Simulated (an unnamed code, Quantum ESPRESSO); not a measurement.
# Ir(111), 4 layers, one monolayer of Na on fcc sites: capacitance across a vacuum gap, part 2 of 6

Aim: potential against charge for Ir(111), 4 layers, one monolayer of Na on fcc sites facing a metal electrode, and the capacitance that follows.

Quantum ESPRESSO 7.5; plane-wave DFT, PBE, GBRV ultrasoft pseudopotentials; geometry by the unnamed code with PAW datasets.

So far. Step 2 (Geometry from the unnamed code):  Held were the atoms numbered 1 and 2; the forces quoted are those on the free ones.

**3. Self-consistent run: charge -0.0192 e**

ESM with bc3 puts vacuum below and a metal electrode at the cell's upper end, z = c/2, which holds the counter charge and sets the zero of potential. tot_charge counts missing electrons, so a negative value adds electrons. The energies and forces that the log prints for charged cells are not used here.

Level of this step: plane-wave DFT, PBE, GBRV ultrasoft pseudopotentials (Quantum ESPRESSO 7.5).

q0.in reads:

```
&control
  prefix = 'q0'
  outdir = './out'
  pseudo_dir = './pseudo'
  calculation = 'scf'
  tprnfor = .true.
/
&system
  ibrav = 0
  nat = 5
  ntyp = 2
  ecutwfc = 40
  ecutrho = 200
  occupations = 'smearing'
  smearing = 'mv'
  degauss = 0.02
  assume_isolated = 'esm'
  esm_bc = 'bc3'
  tot_charge = -0.0192
/
&electrons
  conv_thr = 1e-08
  mixing_beta = 0.4
  electron_maxstep = 120
  mixing_mode = 'local-TF'
/
ATOMIC_SPECIES
  Ir  192.2170  ir_pbe_v1.2.uspp.F.UPF
  Na  22.9898  na_pbe_v1.5.uspp.F.UPF
CELL_PARAMETERS angstrom
  2.71529003979442 0.00000000000000 0.00000000000000
  1.35764501989721 2.35151015310483 0.00000000000000
  0.00000000000000 0.00000000000000 24.65107510110000
ATOMIC_POSITIONS crystal
  Ir  -0.000000000000 -0.000000000000 -0.119809814509
  Ir  0.333333333333 0.333333333333 -0.029873573409
  Ir  0.666666666667 0.666666666667 0.060423022487
  Ir  -0.000000000000 -0.000000000000 0.150755319044
  Na  0.333333333333 0.333333333333 0.256128412632
K_POINTS automatic
  12 12 1 0 0 0
```

Run with:

```bash
$ OMP_NUM_THREADS=1 mpirun -n 4 pw.x -nk 4 -in q0.in > q0.out
```

Output:

```text
Program PWSCF v.7.5 starts
[citation notice left out]

     Parallel version (MPI & OpenMP), running on       4 processor cores
     Number of MPI processes:                 4
     Threads/MPI process:                     1

     MPI processes distributed on     1 nodes
[...]
Current dimensions of program PWSCF are:
     Max number of different atomic species (ntypx) = 10
     Max number of k-points (npk) =  40000
     Max angular momentum in pseudopotentials (lmaxx) =  4
     Message from routine setup:
     using ibrav=0 with symmetry is DISCOURAGED, use correct ibrav instead

     K-points division:     npool     =       4
     Subspace diagonalization in iterative solution of the eigenvalue problem:
     a serial algorithm will be used

     G-vector sticks info
     --------------------
     sticks:   dense  smooth     PW     G-vecs:    dense   smooth      PW
     Sum         367     295     91                50819    36361    6797

     Using Slab Decomposition

     bravais-lattice index     =            0
     lattice parameter (alat)  =       5.1312  a.u.
     unit-cell volume          =    1062.1737 (a.u.)^3
     number of atoms/cell      =            5
     number of atomic types    =            2
     number of electrons       =        69.02
     number of Kohn-Sham states=           41
     kinetic-energy cutoff     =      40.0000  Ry
     charge density cutoff     =     200.0000  Ry
     scf convergence threshold =      1.0E-08
     mixing beta               =       0.4000
     number of iterations used =            8  local-TF  mixing
     Exchange-correlation=  SLA  PW   PBX  PBC
                           (   1   4   3   4   0   0   0)

     Effective Screening Medium Method
     =================================
     Boundary Conditions: Vacuum-Slab-Metal
     total charge in unit cell        =  -0.0192
     grid points for fit at edges     =        4

     celldm(1)=   5.131155  celldm(2)=   0.000000  celldm(3)=   0.000000
     celldm(4)=   0.000000  celldm(5)=   0.000000  celldm(6)=   0.000000

     crystal axes: (cart. coord. in units of alat)
               a(1) = (   1.000000   0.000000   0.000000 )
               a(2) = (   0.500000   0.866025   0.000000 )
               a(3) = (   0.000000   0.000000   9.078616 )

     reciprocal axes: (cart. coord. in units 2 pi/alat)
               b(1) = (  1.000000 -0.577350  0.000000 )
               b(2) = (  0.000000  1.154701  0.000000 )
               b(3) = (  0.000000  0.000000  0.110149 )

     PseudoPot. # 1 for Ir read from file:
     ./pseudo/ir_pbe_v1.2.uspp.F.UPF
     Pseudo is Ultrasoft + core correction, Zval = 15.0
     Generated by new atomic code, or converted to UPF format
     Using radial grid of  983 points,  7 beta functions with:
                l(1) =   0
                l(2) =   0
                l(3) =   1
                l(4) =   1
                l(5) =   1
                l(6) =   2
                l(7) =   2
     Q(r) pseudized with  8 coefficients,  rinner =    1.400   1.400   1.400
                                                       1.400   1.400

     PseudoPot. # 2 for Na read from file:
     ./pseudo/na_pbe_v1.5.uspp.F.UPF
     Pseudo is Ultrasoft, Zval =  9.0
     Generated by new atomic code, or converted to UPF format
     Using radial grid of  819 points,  5 beta functions with:
                l(1) =   0
                l(2) =   0
                l(3) =   1
                l(4) =   1
                l(5) =   2
     Q(r) pseudized with  8 coefficients,  rinner =    1.250   1.250   1.250
                                                       1.250   1.250

     atomic species   valence    mass     pseudopotential
     Ir               15.00   192.21700     Ir( 1.00)
     Na                9.00    22.98980     Na( 1.00)

      6 Sym. Ops. (no inversion) found

   Cartesian axes

     site n.     atom                  positions (alat units)
         1        Ir     tau(   1) = (  -0.0000000  -0.0000000  -1.0877073  )
         2        Ir     tau(   2) = (   0.5000000   0.2886751  -0.2712107  )
         3        Ir     tau(   3) = (   1.0000000   0.5773503   0.5485574  )
         4        Ir     tau(   4) = (   0.0000000   0.0000000   1.3686496  )
         5        Na     tau(   5) = (   0.5000000   0.2886751   2.3252915  )

     number of k points=    19  Marzari-Vanderbilt smearing, width (Ry)=  0.0200
                       cart. coord. in units 2pi/alat
        k(    1) = (   0.0000000   0.0000000   0.0000000), wk =   0.0138889
        k(    2) = (   0.0000000   0.0962250   0.0000000), wk =   0.0833333
        k(    3) = (   0.0000000   0.1924501   0.0000000), wk =   0.0833333
        k(    4) = (   0.0000000   0.2886751   0.0000000), wk =   0.0833333
        k(    5) = (   0.0000000   0.3849002   0.0000000), wk =   0.0833333
        k(    6) = (   0.0000000   0.4811252   0.0000000), wk =   0.0833333
        k(    7) = (   0.0000000  -0.5773503   0.0000000), wk =   0.0416667
        k(    8) = (   0.0833333   0.1443376   0.0000000), wk =   0.0833333
        k(    9) = (   0.0833333   0.2405626   0.0000000), wk =   0.1666667
        k(   10) = (   0.0833333   0.3367877   0.0000000), wk =   0.1666667
[...]
k(   19) = (   0.3333333  -0.5773503   0.0000000), wk =   0.0277778

     Dense  grid:    50819 G-vectors     FFT dimensions: (  24,  24, 216)

     Smooth grid:    36361 G-vectors     FFT dimensions: (  24,  24, 192)

     Initial potential from superposition of free atoms

     starting charge      66.9936, renormalised to      69.0192

     negative rho (up, down):  1.507E+00 0.000E+00
     Starting wfcs are   53 randomized atomic wfcs

     Self-consistent Calculation

     iteration #  1     ecut=    40.00 Ry     beta= 0.40
     Davidson diagonalization with overlap
     c_bands:  4 eigenvalues not converged
     c_bands:  3 eigenvalues not converged
     c_bands:  3 eigenvalues not converged
     c_bands:  1 eigenvalues not converged
     ethr =  1.00E-02,  avg # of iterations = 20.2

     negative rho (up, down):  1.521E+00 0.000E+00

     total energy              =    -781.46452184 Ry
     estimated scf accuracy    <     702.94630886 Ry

     iteration #  2     ecut=    40.00 Ry     beta= 0.40
[...]
c_bands:  1 eigenvalues not converged
[...]
negative rho (up, down):  1.271E+00 0.000E+00

[...]
total energy              =    -822.38525805 Ry
     estimated scf accuracy    <       0.50667808 Ry

     iteration # 10     ecut=    40.00 Ry     beta= 0.40
[...]
c_bands:  4 eigenvalues not converged
[...]
negative rho (up, down):  1.257E+00 0.000E+00

[...]
total energy              =    -822.64076917 Ry
     estimated scf accuracy    <       1.34816572 Ry

     iteration # 11     ecut=    40.00 Ry     beta= 0.40
[...]
negative rho (up, down):  1.277E+00 0.000E+00

[...]
total energy              =    -822.53384157 Ry
     estimated scf accuracy    <       3.13388912 Ry

     iteration # 12     ecut=    40.00 Ry     beta= 0.40
[...]
negative rho (up, down):  1.277E+00 0.000E+00

[...]
total energy              =    -822.60715395 Ry
     estimated scf accuracy    <       0.78462881 Ry

     iteration # 13     ecut=    40.00 Ry     beta= 0.40
[...]
negative rho (up, down):  1.245E+00 0.000E+00

[...]
total energy              =    -822.49624579 Ry
     estimated scf accuracy    <       3.06891581 Ry

     iteration # 14     ecut=    40.00 Ry     beta= 0.40
[...]
negative rho (up, down):  1.321E+00 0.000E+00

[...]
total energy              =    -822.40355534 Ry
     estimated scf accuracy    <       1.62261835 Ry

[...]
iteration # 38     ecut=    40.00 Ry     beta= 0.40
[...]
negative rho (up, down):  1.276E+00 0.000E+00

[...]
total energy              =    -822.33059757 Ry
     estimated scf accuracy    <       0.00001970 Ry

     iteration # 39     ecut=    40.00 Ry     beta= 0.40
[...]
negative rho (up, down):  1.276E+00 0.000E+00

[...]
total energy              =    -822.33048878 Ry
     estimated scf accuracy    <       0.00000760 Ry

     iteration # 40     ecut=    40.00 Ry     beta= 0.40
[...]
negative rho (up, down):  1.276E+00 0.000E+00

[...]
total energy              =    -822.33033582 Ry
     estimated scf accuracy    <       0.00000128 Ry

     iteration # 41     ecut=    40.00 Ry     beta= 0.40
[...]
negative rho (up, down):  1.276E+00 0.000E+00

[...]
total energy              =    -822.33036198 Ry
     estimated scf accuracy    <       0.00000020 Ry

     iteration # 42     ecut=    40.00 Ry     beta= 0.40
[...]
negative rho (up, down):  1.276E+00 0.000E+00

[...]
total energy              =    -822.33026204 Ry
     estimated scf accuracy    <       0.00000002 Ry

     iteration # 43     ecut=    40.00 Ry     beta= 0.40
[...]
negative rho (up, down):  1.276E+00 0.000E+00

[...]
total energy              =    -822.33025025 Ry
     estimated scf accuracy    <       0.00000005 Ry

     iteration # 44     ecut=    40.00 Ry     beta= 0.40
[...]
negative rho (up, down):  1.276E+00 0.000E+00

[...]
total energy              =    -822.33025327 Ry
     estimated scf accuracy    <       0.00000001 Ry

     iteration # 45     ecut=    40.00 Ry     beta= 0.40
[...]
negative rho (up, down):  1.276E+00 0.000E+00

[...]
End of self-consistent calculation

          k = 0.0000 0.0000 0.0000 (  4485 PWs)   bands (ev):

   -55.0577 -51.7868 -51.4311 -51.2146 -51.2146 -51.1511 -51.1511 -50.8689
   -50.7569 -50.7294 -50.7294 -50.6945 -50.6945 -26.9058 -26.7850 -26.7850
   -12.1825 -10.7965  -9.6453  -9.5439  -6.0140  -5.8008  -5.5390  -5.5390
    -5.4716  -5.3891  -5.3891  -4.8733  -4.8733  -4.7405  -4.7405  -4.3297
    -2.9586  -2.9586  -2.6601  -2.6223  -2.6223  -1.8516  -1.7344  -1.7344
    -1.0758

          k = 0.0000 0.0962 0.0000 (  4501 PWs)   bands (ev):

   -55.0529 -51.7752 -51.4348 -51.2504 -51.2259 -51.1943 -51.1600 -50.8647
   -50.7695 -50.7539 -50.7391 -50.7337 -50.7042 -26.8996 -26.8195 -26.7921
   -11.9135 -10.5328  -9.3754  -9.2780  -6.1286  -5.9641  -5.7399  -5.5690
    -5.3239  -5.2647  -5.2216  -5.0535  -4.8308  -4.6825  -4.5352  -4.5220
    -3.2019  -3.1376  -3.0018  -2.6793  -2.5786  -2.3005  -1.7344  -1.1223
    -1.0577

          k = 0.0000 0.1925 0.0000 (  4491 PWs)   bands (ev):

   -55.0398 -51.7439 -51.4640 -51.3356 -51.3011 -51.2565 -51.1842 -50.8801
   -50.8531 -50.8425 -50.7653 -50.7434 -50.7306 -26.9128 -26.8826 -26.8114
   -11.1712  -9.8402  -8.7099  -8.5713  -6.6564  -6.3414  -6.2021  -5.5029
    -5.3966  -5.2962  -4.9796  -4.8591  -4.7206  -4.7055  -4.1918  -3.9585
    -3.8613  -3.3240  -3.2638  -2.7006  -2.5779  -1.8141  -1.7418  -1.0166
    -0.2010

          k = 0.0000 0.2887 0.0000 (  4539 PWs)   bands (ev):

   -55.0218 -51.7070 -51.5676 -51.4565 -51.3699 -51.2976 -51.2176 -51.0196
   -50.9865 -50.8445 -50.8010 -50.7666 -50.7323 -27.0379 -26.8594 -26.8378
   -10.1943  -9.1163  -8.2828  -7.8623  -7.3656  -6.6078  -6.4084  -5.7340
    -5.4038  -5.2130  -5.0418  -4.7637  -4.6002  -3.9505  -3.8947  -3.6255
    -3.1921  -3.0924  -2.6924  -2.3712  -2.1497  -1.7520  -1.1635  -0.9732
     0.7346

          k = 0.0000 0.3849 0.0000 (  4541 PWs)   bands (ev):

   -55.0037 -51.7179 -51.6952 -51.5484 -51.4017 -51.3382 -51.2512 -51.1530
   -51.1192 -50.8366 -50.8364 -50.8023 -50.7217 -27.1606 -26.8640 -26.8363
    -9.4778  -8.9334  -8.3392  -8.1039  -7.7855  -6.9941  -6.0341  -5.7048
    -5.3925  -4.9711  -4.8571  -4.1993  -3.8335  -3.8232  -2.8292  -2.7419
    -2.4331  -2.0597  -1.8392  -1.6356  -1.4674  -1.3069  -0.9046  -0.3363
     1.6429

          k = 0.0000 0.4811 0.0000 (  4565 PWs)   bands (ev):

   -54.9905 -51.8122 -51.7693 -51.5510 -51.4371 -51.3675 -51.2759 -51.2399
   -51.2062 -50.8623 -50.8311 -50.8283 -50.7142 -27.2490 -26.8831 -26.8193
    -9.3028  -9.1278  -8.5449  -8.3327  -8.0712  -7.2864  -6.1561  -5.7414
    -5.1653  -5.0036  -4.2653  -3.8982  -2.9405  -2.5543  -2.3749  -1.6437
    -1.3387  -1.1893  -0.8816  -0.6872  -0.6357  -0.5333  -0.2723   0.8237
     2.4729

[...]
the Fermi energy is    -1.8175 ev

!    total energy              =    -822.33025502 Ry
     estimated scf accuracy    <          9.7E-09 Ry
     smearing contrib. (-TS)   =      -0.00039317 Ry
     internal energy E=F+TS    =    -822.32986185 Ry

     The total energy is F=E-TS. E is the sum of the following terms:
     one-electron contribution =  -93292.79537126 Ry
     hartree contribution      =   46644.19905111 Ry
     xc contribution           =    -215.90745497 Ry
     ewald contribution        =   46042.17391326 Ry

     convergence has been achieved in  45 iterations

     negative rho (up, down):  1.276E+00 0.000E+00

     Forces acting on atoms (cartesian axes, Ry/au):

     atom    1 type  1   force =     0.00000000    0.00000000    0.00878068
     atom    2 type  1   force =     0.00000000    0.00000000   -0.00863503
     atom    3 type  1   force =     0.00000000    0.00000000    0.00046854
     atom    4 type  1   force =     0.00000000    0.00000000   -0.00122326
     atom    5 type  2   force =     0.00000000    0.00000000    0.00060494

     Total force =     0.012399     Total SCF correction =     0.001130

[...]
=------------------------------------------------------------------------------=
   JOB DONE.
=------------------------------------------------------------------------------=
[...]
```

Hardware: 4 MPI ranks of Arm Neoverse V2, shared host.

This step gave:

| Quantity | Value |
| --- | --- |
| Fermi energy | -1.817 eV |
| vacuum line at the lower end of the cell, over the Fermi level | 5.505 eV |
| slope of the potential above | -0.5403 eV/Å |
| vacuum line at the upper end of the cell, over the Fermi level | 1.818 eV |

The potential energy, planar mean oscillates, so the rows of the table below give means over windows of 2.28 Å about each position, cut where the curve ends. Its maxima inside the range that stand out by 2 % of the span (Å: eV): -1.8: -1.66, 0.3: -1.83, 2.6: -1.60, 5.0: 1.51, 6.3: 44.0, 9.0: 3.31. Its minima: -3.0: -26.8, -0.7: -27.1, 1.5: -27.2, 3.8: -26.7, 5.5: -0.413, 7.1: -1.91.

Electrostatic potential energy of an electron; zero at the Fermi level. Table of potential energy, planar mean by z; means over each step:

```tsv
z (Å)	potential energy, planar mean (eV)
-11.19	5.50
-8.91	5.50
-6.63	5.49
-4.35	-0.632
-2.07	-14.2
0.21	-14.4
2.49	-14.2
4.77	-5.85
7.05	14.4
9.33	3.12
11.61	2.35
```

The run needed 45 iterations to bring the estimated error under 1e-08 Ry.

Inside the slab this potential holds the local part of the pseudopotentials, which can be repulsive at the nuclei; only its value in the vacuum has a meaning of its own.

Gauss's law asks for a slope of 180.95 q/A = -0.544 eV/Å in the gap; the run gives -0.540.

**4. Ground state: charge -0.0096 e**

The charge is stepped; where the run before has converged, its density is the start.

q1.in, as its differences from the input of step 3:

```diff
@@ -1,3 +1,3 @@
 &control
-  prefix = 'q0'
+  prefix = 'q1'
   outdir = './out'
@@ -18,3 +18,3 @@
   esm_bc = 'bc3'
-  tot_charge = -0.0192
+  tot_charge = -0.0096
 /
@@ -25,2 +25,3 @@
   mixing_mode = 'local-TF'
+  startingpot = 'file'
 /
```

Run with:

```bash
$ cp -r out/q0.save out/q1.save
$ OMP_NUM_THREADS=1 mpirun -n 4 pw.x -nk 4 -in q1.in > q1.out
```

Output:

```text
[banner, memory and clock lines left out]
Program PWSCF v.7.5 starts
[...]
Message from routine setup:
[...]
number of electrons       =        69.01
     number of Kohn-Sham states=           41
     kinetic-energy cutoff     =      40.0000  Ry
     charge density cutoff     =     200.0000  Ry
[...]
number of k points=    19  Marzari-Vanderbilt smearing, width (Ry)=  0.0200
[...]
Dense  grid:    50819 G-vectors     FFT dimensions: (  24,  24, 216)
[...]
The initial density is read from file :
[...]
negative rho (up, down):  1.276E+00 0.000E+00
     Starting wfcs are   53 randomized atomic wfcs
[...]
negative rho (up, down):  1.283E+00 0.000E+00
[...]
estimated scf accuracy    <       3.53213539 Ry
[...]
negative rho (up, down):  1.283E+00 0.000E+00
[...]
estimated scf accuracy    <       0.45587053 Ry
[...]
negative rho (up, down):  1.280E+00 0.000E+00
[...]
estimated scf accuracy    <       0.04255620 Ry
[...]
negative rho (up, down):  1.278E+00 0.000E+00
[...]
estimated scf accuracy    <       0.00913386 Ry
[...]
negative rho (up, down):  1.276E+00 0.000E+00
[...]
estimated scf accuracy    <       0.01708122 Ry
[...]
negative rho (up, down):  1.274E+00 0.000E+00
[...]
estimated scf accuracy    <       0.00288975 Ry
[...]
negative rho (up, down):  1.274E+00 0.000E+00
[...]
estimated scf accuracy    <       0.00190850 Ry
[...]
negative rho (up, down):  1.277E+00 0.000E+00
[...]
estimated scf accuracy    <       0.00058431 Ry
[...]
negative rho (up, down):  1.277E+00 0.000E+00
[...]
estimated scf accuracy    <       0.00096595 Ry
[...]
negative rho (up, down):  1.277E+00 0.000E+00
[...]
estimated scf accuracy    <       0.00090544 Ry
[...]
negative rho (up, down):  1.276E+00 0.000E+00
[...]
estimated scf accuracy    <       0.00030089 Ry
[...]
negative rho (up, down):  1.275E+00 0.000E+00
[...]
estimated scf accuracy    <       0.00003226 Ry
[...]
negative rho (up, down):  1.275E+00 0.000E+00
[...]
estimated scf accuracy    <       0.00016809 Ry
[...]
negative rho (up, down):  1.275E+00 0.000E+00
[...]
estimated scf accuracy    <       0.00016621 Ry
[...]
negative rho (up, down):  1.276E+00 0.000E+00
[...]
estimated scf accuracy    <       0.00009938 Ry
[...]
negative rho (up, down):  1.276E+00 0.000E+00
[...]
estimated scf accuracy    <       0.00000585 Ry
[...]
negative rho (up, down):  1.276E+00 0.000E+00
[...]
estimated scf accuracy    <       0.00002307 Ry
[...]
negative rho (up, down):  1.276E+00 0.000E+00
[...]
estimated scf accuracy    <       0.00001043 Ry
[...]
negative rho (up, down):  1.276E+00 0.000E+00
[...]
estimated scf accuracy    <       0.00000246 Ry
[...]
negative rho (up, down):  1.276E+00 0.000E+00
[...]
estimated scf accuracy    <       0.00000018 Ry
[...]
negative rho (up, down):  1.276E+00 0.000E+00
[...]
estimated scf accuracy    <       0.00000057 Ry
[...]
negative rho (up, down):  1.276E+00 0.000E+00
[...]
estimated scf accuracy    <       0.00000057 Ry
[...]
negative rho (up, down):  1.276E+00 0.000E+00
[...]
estimated scf accuracy    <       0.00000059 Ry
[...]
negative rho (up, down):  1.276E+00 0.000E+00
[...]
estimated scf accuracy    <       0.00000034 Ry
[...]
negative rho (up, down):  1.276E+00 0.000E+00
[...]
estimated scf accuracy    <       0.00000014 Ry
[...]
negative rho (up, down):  1.276E+00 0.000E+00
[...]
estimated scf accuracy    <       0.00000005 Ry
[...]
negative rho (up, down):  1.276E+00 0.000E+00
[...]
estimated scf accuracy    <       0.00000007 Ry
[...]
negative rho (up, down):  1.276E+00 0.000E+00
[...]
estimated scf accuracy    <       0.00000004 Ry
[...]
negative rho (up, down):  1.276E+00 0.000E+00
[...]
estimated scf accuracy    <       0.00000002 Ry
[...]
negative rho (up, down):  1.276E+00 0.000E+00
[...]
the Fermi energy is    -2.7686 ev
!    total energy              =    -822.32721156 Ry
     estimated scf accuracy    <          4.7E-09 Ry
     smearing contrib. (-TS)   =      -0.00038912 Ry
     internal energy E=F+TS    =    -822.32682244 Ry
[...]
one-electron contribution =  -93287.94423826 Ry
     hartree contribution      =   46639.34843388 Ry
     xc contribution           =    -215.90493131 Ry
     ewald contribution        =   46042.17391326 Ry
     convergence has been achieved in  30 iterations
     negative rho (up, down):  1.276E+00 0.000E+00
[...]
Total force =     0.012198     Total SCF correction =     0.000721
[...]
```

This step gave:

```
Fermi energy                                                   : -2.769 eV
vacuum line at the lower end of the cell, over the Fermi level : 5.493 eV
slope of the potential above                                   : -0.2700 eV/Å
vacuum line at the upper end of the cell, over the Fermi level : 2.769 eV
```

The electrode's potential over the Fermi level goes from 1.818 to 2.769 eV, the far face's from 5.505 to 5.493 eV.

(Continued in part 3 of 6.)

[Logs are printed without paths, hosts, clocks, repeated set-up lines and the standing remarks that a program may print on its own settings, such as how far it seeks lower states.]

[Hosts, paths, dates, database ids (printed as entryN), source tags and the programs' standing remarks are cut or masked in the printed files.]

[Maps of the electrostatic potential energy from the unnamed code leave out the sawtooth potential of an applied field or a dipole correction, so their vacuum need not be flat; planar profiles and work functions include it.]
